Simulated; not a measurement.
# MoSi2N4/MoSi2N4 (MoSi2N4 type bilayer): band gap by G0W0 on PBE, part 3 of 3

How far does one-shot GW move the PBE gap of MoSi2N4/MoSi2N4 (MoSi2N4 type bilayer)?

PBE, then G0W0 on it, plane waves, PAW. Known limits of the many-body steps: finite bands, screening cutoff and k mesh; no spin-orbit coupling in G0W0; screening cutoff under 40 eV in some runs.

So far. Step 3 (The PBE band structure): Over mesh and path the gap is 1.752 eV, from k = Γ to k = (0.333, 0.333, 0.000). The least direct gap found is 2.092 eV, at k = (0.333, 0.333, 0.000). The program's warnings for this run: xc potential rough in thin density. Step 4 (One-shot GW): Over 6 of 7 irreducible mesh points the G0W0 gap is 2.528 eV, from k = Γ to k = (0.333, 0.333, 0.000). The PBE gap of this run on the mesh is 1.752 eV.

## Step 5: Spin-orbit coupling in PBE

This run has two-component orbitals with spin-orbit coupling.

This step: DFT, PBE with spin-orbit coupling, plane waves, PAW; PAW set soft_1.

input.yaml

```yaml
crystal:
  lattice:
    - [2.8930144177, 0.0, 0.0]
    - [-1.4465072088, 2.5054239792, 0.0]
    - [0.0, 0.0, 57.9]
  atoms:
    - { symbol: Mo, position: [0.0, 0.0, 0.4104804936] }
    - { symbol: "N", position: [0.3333333333, 0.6666666667, 0.4319520247] }
    - { symbol: "N", position: [0.3333333333, 0.6666666667, 0.3890019749] }
    - { symbol: Si, position: [0.3333333333, 0.6666666667, 0.4619885964] }
    - { symbol: Si, position: [0.3333333333, 0.6666666667, 0.3589549054] }
    - { symbol: "N", position: [0.6666666667, 0.3333333333, 0.4707827309] }
    - { symbol: "N", position: [0.6666666667, 0.3333333333, 0.3501284131] }
    - { symbol: Mo, position: [0.0, 0.0, 0.5895195064] }
    - { symbol: "N", position: [0.3333333333, 0.6666666667, 0.6109980251] }
    - { symbol: "N", position: [0.3333333333, 0.6666666667, 0.5680479753] }
    - { symbol: Si, position: [0.3333333333, 0.6666666667, 0.6410450946] }
    - { symbol: Si, position: [0.3333333333, 0.6666666667, 0.5380114036] }
    - { symbol: "N", position: [0.6666666667, 0.3333333333, 0.6498715869] }
    - { symbol: "N", position: [0.6666666667, 0.3333333333, 0.5292172691] }
  periodic: [true, true, false]
kpoints:
  mp_grid: { grid: [9, 9, 1] }
  band_path:
    path: [[0.0, 0.0, 0.0], [0.5, 0.0, 0.0], [0.3333333333, 0.3333333333, 0.0]]
    npoints: 1
hamiltonian:
  xc: pbe
  pseudopotentials: { kind: paw_fr, paw: { folder: soft_1 } }
scf:
  occupations: { method: fixed }
  n_extra_bands: 16
magnetization:
  noncollinear: true
  spin_orbit: true
output:
  eigenvalues: true
  forces: true
  stress: true
```

Run with:

```sh
> dft run input.yaml --threads 8 --pin off --max-ram 17510MiB --backend cpu --events-out ev --progress --plain --runs-dir out
```

Numbers of over 12 decimals in the logs are rounded to 6 here.

Output:

```text
[...]
non-collinear run that drives no moment, with spin-orbit: no starting moment large enough to seed its density (crystal.atoms[].spin), no starting occupations that ask for one, no magnetisation constraint and no magnetic field, so the semilocal B_xc is pinned to zero
Crystal: 14 atoms, lattice volume = 419.672 Å³
Basis set: ecut = 420 eV, 8173 PW (Γ), exchange–correlation on 40×40×800 points (8 copies of the dense FFT grid, shifted against one another)
Bands: 100, of which v1, the nominal top of the filled ones, is band 84 counted from 1 (83 counted from 0)
Symmetry: 12 space group operations + 12 with time reversal
[...]
k-points: 12 of 81 (time reversal used)
Projection manifold: j_resolved (fully-relativistic pseudo-atomic orbitals)
[...]
SCF iter   1: F=—  HF=-15562.054016 eV  |F-HF|=—  |Δ(HF+E_count)|=         —  Δρ=1.21e-1  dr2=7.32e1  dr2_m=0.00e0 (ungated)  ethr=3.10e-3  |M|=0.00e0 ∫|m|=0.00e0 μB  |m|>n=0.0e0 m-floor=0.0e0 τ_xc=0.0e0  β_m=0.30  ⟨swp⟩=8.4  Hψ=8562  notcnv=0  defer=136
[...]
spin=Noncollinear: Resta preconditioning applied to the charge; magnetization (m_x, m_y, m_z) channels mix plain (no charge-response kernel on spin).
SCF iter   2: F=—  HF=-15544.196601 eV  |F-HF|=—  |Δ(HF+E_count)|=    1.79e1  Δρ=4.00e-2  dr2=6.59e0  dr2_m=0.00e0 (ungated)  ethr=3.10e-3  |M|=0.00e0 ∫|m|=0.00e0 μB  |m|>n=0.0e0 m-floor=0.0e0 τ_xc=0.0e0  β_m=0.34  ⟨swp⟩=5.9  Hψ=4234  notcnv=0  defer=131
[...]
Free energy (F): -15542.534401 eV
[...]
Internal energy: -15542.534401 eV  (E = F + TS)
E sigma→0 (E₀):  -15542.534401 eV
Fermi energy:    -5.347760 eV
[...]
--- Forces (eV/Å), atoms counted from 1 ---
  atom   1  Mo     0.00000000     0.00000000    -0.01096565
  atom   2  N      0.00000000     0.00000000     0.00339445
  atom   3  N      0.00000000     0.00000000    -0.00861524
  atom   4  Si     0.00000000     0.00000000     0.05026063
  atom   5  Si     0.00000000     0.00000000    -0.13390202
  atom   6  N     -0.00000000    -0.00000000     0.02652834
  atom   7  N     -0.00000000    -0.00000000    -0.06787447
  atom   8  Mo     0.00000000     0.00000000     0.01096565
  atom   9  N      0.00000000     0.00000000     0.00861524
  atom  10  N      0.00000000     0.00000000    -0.00339445
  atom  11  Si     0.00000000     0.00000000     0.13390202
  atom  12  Si     0.00000000     0.00000000    -0.05026063
  atom  13  N     -0.00000000    -0.00000000     0.06787447
  atom  14  N      0.00000000    -0.00000000    -0.02652834
  max |Σ_I F_I| component: 1.45e-15 eV/Å
--- 2D stress c σ (N/m, compression-positive) ---
        8.837854       0.000000       0.000000
        0.000000       8.837854       0.000000
        0.000000       0.000000       0.000000
  P = ½ c Tr σ = 8.8379 N/m
--- Band table (eV; the first three rows and the last of 12) ---
  k-point 0: bands = [... 80 lower, -5.4101, -5.4101, -5.3478, -5.3478, -2.6129, -2.6129, -2.6126, -2.6126, ... 12 higher]
  k-point 1: bands = [... 80 lower, -5.6462, -5.6462, -5.6186, -5.6186, -2.7735, -2.7735, -2.7203, -2.7203, ... 12 higher]
  k-point 2: bands = [... 80 lower, -6.3486, -6.3486, -6.3397, -6.3397, -2.7116, -2.7116, -2.6833, -2.6833, ... 12 higher]
  k-point 11: bands = [... 80 lower, -5.7761, -5.7515, -5.6458, -5.6235, -3.5985, -3.5985, -3.5957, -3.5957, ... 12 higher]
[key lines of the parts left out:]
SCF converged after 11 iterations
Magnetization: |M| = 0.0000 μB,  M = (+0.0000, +0.0000, +0.0000) μB
```

Elapsed: 53 s, on 8 threads of Arm Neoverse V2, shared host; peak memory 6.1 GiB; 6.8 min of CPU time.

This step gave:

- gap: 1.749 eV
- valence top at: Γ
- conduction bottom at: K
- least direct gap: 2.025 eV
- cell height: 57.9 Å
- thickness between outer atoms: 17.36 Å
- ionisation potential (top face): 5.348 eV
- electron affinity (top face): 3.598 eV

Over mesh and listed points the gap is 1.749 eV, from k = Γ to k = (0.333, 0.333, 0.000). The least direct gap found is 2.025 eV, at k = (0.333, 0.333, 0.000). PBE+SOC against PBE: 1.749 − 1.752 = −0.003 eV, with the same mesh, set of files (read in its fully relativistic form for the spin-orbit run) and cutoff, and both edges at the same k points. The spin-orbit run sees mesh and listed points alone, so its gap is an upper bound: the coupling can move an edge off these points, the more so as this crystal has no centre of inversion, and the change over the zone, its sign included where it is small, is not known.

## Step 6: The runs together

Each gap is the least one over the points named; times are wall times on shared hosts, not benchmarks. A G0W0 time includes the run's own self-consistent start. Runs with listed points see these and the mesh alone, so an edge that moves elsewhere is missed. Rows marked * are further runs, not shown as steps, whose inputs differ from the G0W0 step on the same start in the columns given; solver thresholds can differ too.

| level | mesh | files, cutoff | bands summed, screening | points | gap (eV) | valence top | conduction bottom | least direct gap (eV) | time |
| --- | --- | --- | --- | --- | --- | --- | --- | --- | --- |
| PBE | 9×9×1 | soft_1 PAW, 420 eV | - | mesh and path | 1.752 | Γ | (0.333, 0.333, 0.000) | 2.092 | 11 s |
| PBE+SOC | 9×9×1 | soft_1 PAW, 420 eV | - | mesh and listed points | 1.749 | Γ | (0.333, 0.333, 0.000) | 2.025 | 53 s |
| G0W0@PBE* | 6×6×1 | soft_1 PAW, 420 eV | 198, 30 eV | 6 of 7 irreducible mesh points | 2.588 | Γ | (0.333, 0.333, 0.000) | 2.848 | 58 s |
| G0W0@PBE | 6×6×1 | soft_1 PAW, 420 eV | 430, 55 eV | 6 of 7 irreducible mesh points | 2.528 | Γ | (0.333, 0.333, 0.000) | 2.824 | 3.4 min |

## Step 7: Results

| Property | Result |
| --- | --- |
| PBE gap over mesh and path | 1.752 eV, from k = Γ to k = (0.333, 0.333, 0.000) |
| G0W0@PBE gap over 6 of 7 irreducible mesh points | 2.528 eV, from k = Γ to k = (0.333, 0.333, 0.000) |
| PBE+SOC gap over mesh and listed points | 1.749 eV |
| GW settings | 6×6×1 mesh, 388 empty bands, screening to 55 eV, PAW set soft_1 files |
| known limits | finite bands, screening cutoff and k mesh; no spin-orbit coupling in G0W0; screening cutoff under 40 eV in some runs |

In words: Over 6 of 7 irreducible mesh points the G0W0 gap is 2.528 eV, from k = Γ to k = (0.333, 0.333, 0.000). The PBE gap of this run on the mesh is 1.752 eV. The two states that bound the G0W0 gap lie that far apart at the start, so the correction of the gap is 2.528 − 1.752 = +0.776 eV. The valence state moves by −5.030 − (−5.350) = +0.320 eV and the conduction state by −2.502 − (−3.599) = +1.097 eV, on the run's own scale; with 198 bands the edge states move by +0.662 and +1.499 eV, so the split between the edges depends on the bands and cutoff. Both edges that PBE shows over mesh and path lie at k points where levels were corrected. Levels at other points were not corrected, so a lower G0W0 gap elsewhere in the zone is not ruled out. From 198 bands and 30 eV to 430 bands and 55 eV the gap moves by 2.528 − 2.588 = −0.060 eV; bands and screening cutoff rise together, so their parts are not told apart. Two runs can't test a law of convergence, so the limit is not known. PBE+SOC against PBE: 1.749 − 1.752 = −0.003 eV, with the same mesh, set of files (read in its fully relativistic form for the spin-orbit run) and cutoff, and both edges at the same k points. The spin-orbit run sees mesh and listed points alone, so its gap is an upper bound: the coupling can move an edge off these points, the more so as this crystal has no centre of inversion, and the change over the zone, its sign included where it is small, is not known. What spin-orbit coupling does to the G0W0 levels was not computed, so no sum with the G0W0 gap is formed. The G0W0 runs are scalar-relativistic. No pair of G0W0 runs that differ in the mesh alone is shown (6×6×1 is a supercell whose nearest images lie 17 Å apart), so the error from the mesh is not known here. G0W0 is shown with one set of atomic data (soft_1 PAW), so the error from the files is not known here. A screening cutoff under 40 eV is crude: G0W0@PBE with 198 bands at 30 eV.

[Paths, hosts, dates, memory and timing lines, banners, echoed tables and standing remarks are left out of the program output.]

[Logs are printed without paths, hosts, clocks, repeated set-up lines and the standing remarks that a program may print on its own settings, such as how far it seeks lower states.]

[Runs of the session that timed out or met a known fault of the program may be left out.]

[Cells called generated may have been cut or substituted from an entry of the Crystallography Open Database or the Materials Project.]

[Hosts, paths, dates, database ids (printed as entryN), source tags and the programs' standing remarks are cut or masked in the printed files.]
